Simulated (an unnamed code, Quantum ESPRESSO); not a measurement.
# InAu in the L10 ordering: electron–phonon coupling with Quantum ESPRESSO, part 4 of 6

Each step names its level of theory.

So far, highest frequency, solved or plainly interpolated (cm⁻¹): step 4 (phonons and couplings with ph.x: Methfessel–Paxton smearing …) 120. The relaxed cell has a = 3.457, c = 3.616 Å (conventional setting).

The structure was built from a prototype and need not be the compound's stable phase.

**6. Second program, linear response: Methfessel–Paxton smearing of 0.2 eV**

Level of this step: DFT PBE, scalar-relativistic, plane waves, GBRV ultrasoft pseudopotentials (Quantum ESPRESSO).

ph.x gives each mode's frequency and linewidth; λ of a mode follows from Gaussian double-delta sums over the k mesh, here at four widths.

ph.in

```
phonons and couplings
&INPUTPH
  prefix          = 'x'
  outdir          = './tmp'
  tr2_ph          = 1.0d-15
  fildyn          = 'x.dyn'
  fildvscf        = 'dvscf'
  ldisp           = .true.
  nq1             = 2
  nq2             = 2
  nq3             = 2
  electron_phonon = 'simple'
  el_ph_ngauss    = 0
  el_ph_sigma     = 0.00734986
  el_ph_nsigma    = 4
  alpha_mix(1)    = 0.5
  amass(1)        = 196.9666
  amass(2)        = 114.818
/
```

Started as:

```
OMP_NUM_THREADS=1 mpirun -n 4 ph.x -nk 4 -in ph.in > ph.x.log
```

The program printed:

```text
[banner, memory and clock lines left out]
Program PHONON v.7.5

     ./tmp/x.save/

     IMPORTANT: XC functional enforced from input :
     Exchange-correlation= PBE
                           (   1   4   3   4   0   0   0)
     Any further DFT definition will be discarded
     Please, verify this is what you really want

     G-vector sticks info

     Reading collected, re-writing distributed wavefunctions in ./tmp/

     Dynamical matrices for ( 2, 2, 2)  uniform grid of q-points
     (   6 q-points):
       N         xq(1)         xq(2)         xq(3)
       1   0.000000000   0.000000000   0.000000000
       2   0.000000000   0.000000000  -0.478006016
       3   0.000000000  -0.500000000   0.000000000
       4   0.000000000  -0.500000000  -0.478006016
       5  -0.500000000  -0.500000000   0.000000000
       6  -0.500000000  -0.500000000  -0.478006016

     Number and degeneracy of irreps per q-point
       N         xq(1)         xq(2)         xq(3)   N irreps
       1   0.000000000   0.000000000   0.000000000       4
        1   1   2   2
       2   0.000000000   0.000000000  -0.478006016       4
        1   2   1   2
       3   0.000000000  -0.500000000   0.000000000       6
     No degeneracy
       4   0.000000000  -0.500000000  -0.478006016       6
     No degeneracy
       5  -0.500000000  -0.500000000   0.000000000       4
        1   1   2   2
       6  -0.500000000  -0.500000000  -0.478006016       4
        1   2   1   2

     Saving dvscf to file. Distribute only q points, not irreducible representations.

     Calculation of q =    0.0000000   0.0000000   0.0000000

     phonons and couplings

     bravais-lattice index     =            6
     lattice parameter (alat)  =       6.5332  a.u.
     unit-cell volume          =     291.6902 (a.u.)^3
     number of atoms/cell      =            2
     number of atomic types    =            2
     kinetic-energy cut-off    =      35.0000  Ry
     charge density cut-off    =     280.0000  Ry
     convergence threshold     =      1.0E-15
     beta                      =       0.5000
     number of iterations used =            4
     Exchange-correlation= PBE
                           (   1   4   3   4   0   0   0)

     celldm(1)=    6.53324  celldm(2)=    0.00000  celldm(3)=    1.04601
     celldm(4)=    0.00000  celldm(5)=    0.00000  celldm(6)=    0.00000

     crystal axes: (cart. coord. in units of alat)
               a(1) = (  1.0000  0.0000  0.0000 )
               a(2) = (  0.0000  1.0000  0.0000 )
               a(3) = (  0.0000  0.0000  1.0460 )

     reciprocal axes: (cart. coord. in units 2 pi/alat)
               b(1) = (  1.0000  0.0000  0.0000 )
               b(2) = (  0.0000  1.0000  0.0000 )
               b(3) = (  0.0000  0.0000  0.9560 )

     Atoms inside the unit cell:

     Cartesian axes

     site n.  atom      mass           positions (alat units)
        1  Au    196.9666   tau(    1) = (    0.00000    0.00000    0.00000  )
        2  In    114.8180   tau(    2) = (    0.50000    0.50000    0.52301  )

     Computing dynamical matrix for
                    q = (   0.0000000   0.0000000   0.0000000 )

     17 Sym.Ops. (with q -> -q+G )

     G cutoff =  302.7298  (  23081 G-vectors)     FFT grid: ( 36, 36, 40)
     G cutoff =  151.3649  (   8161 G-vectors)  smooth grid: ( 25, 25, 25)

     number of k points=    40  Methfessel-Paxton smearing, width (Ry)=  0.0147

     PseudoPot. # 1 for Au read from file:
     ./pseudo/Au.upf
     Pseudo is Ultrasoft + core correction, Zval = 11.0
     Using radial grid of  985 points,  7 beta functions with:
                l(1) =   0
                l(2) =   0
                l(3) =   1
                l(4) =   1
                l(5) =   2
                l(6) =   2
                l(7) =   3
     Q(r) pseudized with  6 coefficients,  rinner =    1.900   1.900   1.900
                                                       1.900   1.900   1.900
                                                       1.900

     PseudoPot. # 2 for In read from file:
     ./pseudo/In.upf
     Pseudo is Ultrasoft + core correction, Zval = 13.0
     Using radial grid of  889 points,  6 beta functions with:
                l(1) =   0
                l(2) =   0
                l(3) =   1
                l(4) =   1
                l(5) =   2
                l(6) =   2
     Q(r) pseudized with  6 coefficients,  rinner =    1.400   1.400   1.400
                                                       1.400   1.400

     Mode symmetry, D_4h(4/mmm) point group:

     Atomic displacements:
     There are    4 irreducible representations

     Representation     1      1 modes -  To be done

     Representation     2      1 modes -  To be done

     Representation     3      2 modes -  To be done

     Representation     4      2 modes -  To be done

     Alpha used in Ewald sum =   2.7000

     Representation #   1 mode #   1

     Self-consistent Calculation

     Pert. #  1: Fermi energy shift (Ry) =     0.0000E+00     0.0000E+00

      thresh= 1.000E-02 alpha_mix =  0.500 |ddv_scf|^2 =  2.107E-05

     Pert. #  1: Fermi energy shift (Ry) =     0.0000E+00     0.0000E+00

      thresh= 4.590E-04 alpha_mix =  0.500 |ddv_scf|^2 =  1.665E-06

     Pert. #  1: Fermi energy shift (Ry) =     0.0000E+00     0.0000E+00

      thresh= 1.290E-04 alpha_mix =  0.500 |ddv_scf|^2 =  1.302E-08

     Pert. #  1: Fermi energy shift (Ry) =     0.0000E+00     0.0000E+00

      thresh= 1.141E-05 alpha_mix =  0.500 |ddv_scf|^2 =  3.599E-10

     Pert. #  1: Fermi energy shift (Ry) =     0.0000E+00     0.0000E+00

      thresh= 1.897E-06 alpha_mix =  0.500 |ddv_scf|^2 =  3.415E-11

     Pert. #  1: Fermi energy shift (Ry) =     0.0000E+00     0.0000E+00

      thresh= 5.844E-07 alpha_mix =  0.500 |ddv_scf|^2 =  4.519E-13

     Pert. #  1: Fermi energy shift (Ry) =     0.0000E+00     0.0000E+00

      thresh= 6.722E-08 alpha_mix =  0.500 |ddv_scf|^2 =  7.267E-14

     Pert. #  1: Fermi energy shift (Ry) =     0.0000E+00     0.0000E+00

      thresh= 2.696E-08 alpha_mix =  0.500 |ddv_scf|^2 =  6.838E-16

     End of self-consistent calculation

     Convergence has been achieved

     Representation #   2 mode #   2

     Self-consistent Calculation

     Pert. #  1: Fermi energy shift (Ry) =     0.0000E+00     0.0000E+00

      thresh= 1.000E-02 alpha_mix =  0.500 |ddv_scf|^2 =  3.587E-05

     Pert. #  1: Fermi energy shift (Ry) =     0.0000E+00     0.0000E+00

      thresh= 5.989E-04 alpha_mix =  0.500 |ddv_scf|^2 =  1.273E-06

     Pert. #  1: Fermi energy shift (Ry) =     0.0000E+00     0.0000E+00

      thresh= 1.128E-04 alpha_mix =  0.500 |ddv_scf|^2 =  3.630E-08

[...]
k =-1.0000-1.0000-0.4780 (  1036 PWs)   bands (ev):

[...]
20.9674  20.9674  21.1615  25.1230  27.7643  31.2713

          k =-0.5000-0.5000 0.1593 (  1044 PWs)   bands (ev):

[...]
20.2140  20.2747  27.3084  27.9196  28.3476  28.3476

          k =-1.0000-1.0000-0.3187 (  1025 PWs)   bands (ev):

[...]
22.9674  23.3489  23.3489  25.3432  26.5095  27.7975

          k =-0.5000-0.5000 0.3187 (  1020 PWs)   bands (ev):

    -2.3120  -2.2629  -2.2629  -2.0678  -1.9968   6.6574   7.1783   7.1783
     8.7070   9.1944  11.4689  12.4782  12.9067  12.9067  16.4694  16.9929
    17.6998  17.6998  27.7638  31.3238  31.3238  31.4663

          k =-1.0000-1.0000-0.1593 (  1013 PWs)   bands (ev):

    -2.3731  -2.2974  -2.1435  -2.1435  -2.1153   3.0577   7.4928   7.5818
     8.4584   8.4584   8.6900  12.3418  16.4596  16.4596  18.6255  21.6151
    22.6361  25.9901  26.0173  26.0999  26.0999  27.7912

          k =-0.5000-0.5000-0.4780 (  1016 PWs)   bands (ev):

    -2.2993  -2.2759  -2.2759  -2.0201  -1.9961   6.9354   6.9673   6.9673
     9.0558   9.1996  11.0941  13.3589  14.9062  14.9062  14.9999  15.4300
    15.4300  15.9047  27.7703  32.7477  32.7593  32.7593

          k =-1.0000-1.0000-0.9560 (  1013 PWs)   bands (ev):

    -2.3793  -2.3378  -2.1331  -2.1331  -2.1189   2.6893   7.4879   7.5420
     8.6195   8.6195   8.6989  14.7806  15.8339  15.8339  16.7826  21.3771
    21.7576  26.5146  27.0865  27.0865  27.7678  28.3583

     the Fermi energy is    12.2667 ev

     Writing config to output data dir ./tmp/_ph0/x.q_6/x.save/ :
     XML data file

     phonons and couplings

     bravais-lattice index     =            6
     lattice parameter (alat)  =       6.5332  a.u.
     unit-cell volume          =     291.6902 (a.u.)^3
     number of atoms/cell      =            2
     number of atomic types    =            2
     kinetic-energy cut-off    =      35.0000  Ry
     charge density cut-off    =     280.0000  Ry
     convergence threshold     =      1.0E-15
     beta                      =       0.5000
     number of iterations used =            4
     Exchange-correlation= PBE
                           (   1   4   3   4   0   0   0)

     celldm(1)=    6.53324  celldm(2)=    0.00000  celldm(3)=    1.04601
     celldm(4)=    0.00000  celldm(5)=    0.00000  celldm(6)=    0.00000

     crystal axes: (cart. coord. in units of alat)
               a(1) = (  1.0000  0.0000  0.0000 )
               a(2) = (  0.0000  1.0000  0.0000 )
               a(3) = (  0.0000  0.0000  1.0460 )

     reciprocal axes: (cart. coord. in units 2 pi/alat)
               b(1) = (  1.0000  0.0000  0.0000 )
               b(2) = (  0.0000  1.0000  0.0000 )
               b(3) = (  0.0000  0.0000  0.9560 )

     Atoms inside the unit cell:

     Cartesian axes

     site n.  atom      mass           positions (alat units)
        1  Au    196.9666   tau(    1) = (    0.00000    0.00000    0.00000  )
        2  In    114.8180   tau(    2) = (    0.50000    0.50000    0.52301  )

     Computing dynamical matrix for
                    q = (  -0.5000000  -0.5000000  -0.4780060 )

     17 Sym.Ops. (with q -> -q+G )

     G cutoff =  302.7298  (  23081 G-vectors)     FFT grid: ( 36, 36, 40)
     G cutoff =  151.3649  (   8161 G-vectors)  smooth grid: ( 25, 25, 25)

     number of k points=    80  Methfessel-Paxton smearing, width (Ry)=  0.0147

     PseudoPot. # 1 for Au read from file:
     ./pseudo/Au.upf
     Pseudo is Ultrasoft + core correction, Zval = 11.0
     Using radial grid of  985 points,  7 beta functions with:
[...]
l(6) =   2
                l(7) =   3
     Q(r) pseudized with  6 coefficients,  rinner =    1.900   1.900   1.900
                                                       1.900   1.900   1.900
                                                       1.900

     PseudoPot. # 2 for In read from file:
     ./pseudo/In.upf
     Pseudo is Ultrasoft + core correction, Zval = 13.0
     Using radial grid of  889 points,  6 beta functions with:
                l(1) =   0
                l(2) =   0
                l(3) =   1
                l(4) =   1
                l(5) =   2
                l(6) =   2
     Q(r) pseudized with  6 coefficients,  rinner =    1.400   1.400   1.400
                                                       1.400   1.400

     Mode symmetry, D_4h(4/mmm) point group:

     Atomic displacements:
     There are    4 irreducible representations

     Representation     1      1 modes -  To be done

     Representation     2      2 modes -  To be done

     Representation     3      1 modes -  To be done

     Representation     4      2 modes -  To be done

     Alpha used in Ewald sum =   2.7000

     Representation #   1 mode #   1

     Self-consistent Calculation

[...]
End of self-consistent calculation

     Convergence has been achieved

     Representation #   2 modes #   2   3

     Self-consistent Calculation

[...]
End of self-consistent calculation

     Convergence has been achieved

     Representation #   3 mode #   4

     Self-consistent Calculation

[...]
End of self-consistent calculation

     Convergence has been achieved

     Representation #   4 modes #   5   6

     Self-consistent Calculation

      thresh= 1.000E-02 alpha_mix =  0.500 |ddv_scf|^2 =  1.199E-05

      thresh= 3.463E-04 alpha_mix =  0.500 |ddv_scf|^2 =  1.890E-06

      thresh= 1.375E-04 alpha_mix =  0.500 |ddv_scf|^2 =  3.203E-09

      thresh= 5.660E-06 alpha_mix =  0.500 |ddv_scf|^2 =  3.188E-10

      thresh= 1.785E-06 alpha_mix =  0.500 |ddv_scf|^2 =  3.734E-12

      thresh= 1.932E-07 alpha_mix =  0.500 |ddv_scf|^2 =  3.948E-13

      thresh= 6.284E-08 alpha_mix =  0.500 |ddv_scf|^2 =  2.132E-15

      thresh= 4.617E-09 alpha_mix =  0.500 |ddv_scf|^2 =  2.430E-16

     End of self-consistent calculation

     Convergence has been achieved

     Number of q in the star =    1
     List of q in the star:
          1  -0.500000000  -0.500000000  -0.478006016

     Diagonalizing the dynamical matrix

     q = (   -0.500000000  -0.500000000  -0.478006016 )

 **************************************************************************
     freq (    1) =       1.380798 [THz] =      46.058466 [cm-1]
     freq (    2) =       1.478932 [THz] =      49.331846 [cm-1]
     freq (    3) =       1.478932 [THz] =      49.331846 [cm-1]
     freq (    4) =       2.695526 [THz] =      89.913069 [cm-1]
     freq (    5) =       3.023383 [THz] =     100.849203 [cm-1]
     freq (    6) =       3.023383 [THz] =     100.849203 [cm-1]
 **************************************************************************

     Mode symmetry, D_4h(4/mmm) point group:

     freq (   1-   1) =         46.1  [cm-1]   --> A_2u X_4' M_4'
     freq (   2-   3) =         49.3  [cm-1]   --> E_u  X_5' M_5'
     freq (   4-   4) =         89.9  [cm-1]   --> B_2g X_3  M_3
     freq (   5-   6) =        100.8  [cm-1]   --> E_g  X_5  M_5

     Gaussian Broadening:   0.007 Ry, ngauss=   0
     DOS = 12.594877 states/spin/Ry/Unit Cell at Ef= 12.271698 eV
     double delta at Ef =  1.877249
[...]
Gaussian Broadening:   0.015 Ry, ngauss=   0
     DOS =  8.713273 states/spin/Ry/Unit Cell at Ef= 12.269910 eV
     double delta at Ef = 16.211187
[...]
Gaussian Broadening:   0.022 Ry, ngauss=   0
     DOS =  7.030697 states/spin/Ry/Unit Cell at Ef= 12.280484 eV
     double delta at Ef = 15.852230
[...]
lambda(    5)=  0.0028   gamma=    0.17 GHz
     lambda(    6)=  0.0028   gamma=    0.17 GHz

     Gaussian Broadening:   0.029 Ry, ngauss=   0
     DOS =  6.178478 states/spin/Ry/Unit Cell at Ef= 12.297609 eV
     double delta at Ef = 16.151427
     lambda(    1)=  0.1849   gamma=    2.08 GHz
     lambda(    2)=  0.0120   gamma=    0.15 GHz
     lambda(    3)=  0.0120   gamma=    0.15 GHz
     lambda(    4)=  0.0036   gamma=    0.16 GHz
     lambda(    5)=  0.0154   gamma=    0.83 GHz
     lambda(    6)=  0.0154   gamma=    0.83 GHz
```

Numbers from this step:

```yaml
highest_frequency_solved_or_plainly_interpolated: 120.4 cm⁻¹
```

As ph.x prints them, no sum rule imposed; at the zone centre the sum is no linewidth. Double-delta sums:

| q1 | q2 | q3 | star | mode | omega (meV) | lambda_q, sigma 0.1 eV | lambda_q, sigma 0.2 eV | lambda_q, sigma 0.3 eV | lambda_q, sigma 0.4 eV | half width at sigma 0.2 (meV) |
| --- | --- | --- | --- | --- | --- | --- | --- | --- | --- | --- |
| 0 | 0 | 0 | 1 | 1 | -0.2393 | 0 | 0 | 0 | 0 | 8.27e-5 |
| 0 | 0 | 0 | 1 | 2 | -0.2393 | 0 | 0 | 0 | 0 | 8.27e-5 |
| 0 | 0 | 0 | 1 | 3 | 0.2779 | 0 | 0 | 0 | 0 | 4.14e-5 |
| 0 | 0 | 0 | 1 | 4 | 8.89 | 0.0655 | 0.0407 | 0.0312 | 0.0415 | 0.006452 |
| 0 | 0 | 0 | 1 | 5 | 8.89 | 0.0655 | 0.0407 | 0.0312 | 0.0415 | 0.006452 |
| 0 | 0 | 0 | 1 | 6 | 9.306 | 0 | 0.003 | 0.0256 | 0.0616 | 5.38e-4 |
| 0 | 0 | 0.5 | 1 | 1 | 3.604 | 0.4435 | 0.3582 | 0.232 | 0.2128 | 0.009347 |
| 0 | 0 | 0.5 | 1 | 2 | 3.604 | 0.4435 | 0.3582 | 0.232 | 0.2128 | 0.009347 |
| 0 | 0 | 0.5 | 1 | 3 | 5.324 | 0.862 | 0.6814 | 0.4384 | 0.3048 | 0.03888 |
| 0 | 0 | 0.5 | 1 | 4 | 6.078 | 0.2075 | 0.2714 | 0.1899 | 0.1406 | 0.02018 |
| 0 | 0 | 0.5 | 1 | 5 | 6.078 | 0.2075 | 0.2714 | 0.1899 | 0.1406 | 0.02018 |
| 0 | 0 | 0.5 | 1 | 6 | 13.56 | 0.0572 | 0.0493 | 0.0451 | 0.0408 | 0.01824 |
| 0 | 0.5 | 0 | 2 | 1 | 3.608 | 0.0126 | 0.0162 | 0.0368 | 0.0831 | 4.14e-4 |
| 0 | 0.5 | 0 | 2 | 2 | 4.211 | 0.0575 | 0.0536 | 0.0477 | 0.0532 | 0.001902 |
| 0 | 0.5 | 0 | 2 | 3 | 5.951 | 0.1462 | 0.1345 | 0.1112 | 0.0965 | 0.009595 |
| 0 | 0.5 | 0 | 2 | 4 | 6.223 | 0.1308 | 0.1161 | 0.0804 | 0.0606 | 0.009057 |
| 0 | 0.5 | 0 | 2 | 5 | 6.563 | 0.1367 | 0.1209 | 0.0817 | 0.0597 | 0.01046 |
| 0 | 0.5 | 0 | 2 | 6 | 14.93 | 0.0102 | 0.0114 | 0.0171 | 0.0206 | 0.005087 |
| 0 | 0.5 | 0.5 | 2 | 1 | -5.355 | -3.068 | -1.399 | -0.9369 | -0.7029 | 0.08069 |
| 0 | 0.5 | 0.5 | 2 | 2 | -3.933 | -0.6721 | -0.3214 | -0.2396 | -0.2163 | 0.01001 |
| 0 | 0.5 | 0.5 | 2 | 3 | -3.218 | -1.487 | -0.7282 | -0.5109 | -0.4055 | 0.01518 |
| 0 | 0.5 | 0.5 | 2 | 4 | 4.759 | 1.343 | 0.6151 | 0.3962 | 0.2865 | 0.02804 |
| 0 | 0.5 | 0.5 | 2 | 5 | 11.94 | 0.4575 | 0.2369 | 0.1745 | 0.1436 | 0.06795 |
| 0 | 0.5 | 0.5 | 2 | 6 | 12.35 | 0.8161 | 0.3637 | 0.2334 | 0.1724 | 0.1116 |
| 0.5 | 0.5 | 0 | 1 | 1 | -5.428 | -1.00e-4 | -0.186 | -0.5321 | -0.6216 | 0.01104 |
| 0.5 | 0.5 | 0 | 1 | 2 | -3.209 | -0.0806 | -0.0783 | -0.1966 | -0.2445 | 0.001613 |
| 0.5 | 0.5 | 0 | 1 | 3 | -3.209 | -0.0806 | -0.0783 | -0.1966 | -0.2445 | 0.001613 |
| 0.5 | 0.5 | 0 | 1 | 4 | 5.038 | 6.00e-4 | 0.0828 | 0.1845 | 0.2063 | 0.004218 |
| 0.5 | 0.5 | 0 | 1 | 5 | 13.43 | 0.4514 | 0.2074 | 0.1341 | 0.1012 | 0.07523 |
| 0.5 | 0.5 | 0 | 1 | 6 | 13.43 | 0.4514 | 0.2074 | 0.1341 | 0.1012 | 0.07523 |
| 0.5 | 0.5 | 0.5 | 1 | 1 | 5.711 | 0.0154 | 0.1927 | 0.222 | 0.1849 | 0.01266 |
| 0.5 | 0.5 | 0.5 | 1 | 2 | 6.116 | 0 | 0 | 0.0018 | 0.012 | 0 |
| 0.5 | 0.5 | 0.5 | 1 | 3 | 6.116 | 0 | 0 | 0.0018 | 0.012 | 0 |
| 0.5 | 0.5 | 0.5 | 1 | 4 | 11.15 | 0 | 0 | 2.00e-4 | 0.0036 | 0 |
| 0.5 | 0.5 | 0.5 | 1 | 5 | 12.5 | 0 | 0 | 0.0028 | 0.0154 | 0 |
| 0.5 | 0.5 | 0.5 | 1 | 6 | 12.5 | 0 | 0 | 0.0028 | 0.0154 | 0 |

The value for the highest frequency, solved or plainly interpolated stays at 120 cm⁻¹, as in step 4 (changed since: cutoff 476.199 eV).

(Part 4 of 6 ends here.)

[Logs are printed without paths, hosts, clocks, repeated set-up lines and the standing remarks that a program may print on its own settings, such as how far it seeks lower states.]

[Hosts, paths, dates, database ids (printed as entryN), source tags and the programs' standing remarks are cut or masked in the printed files.]
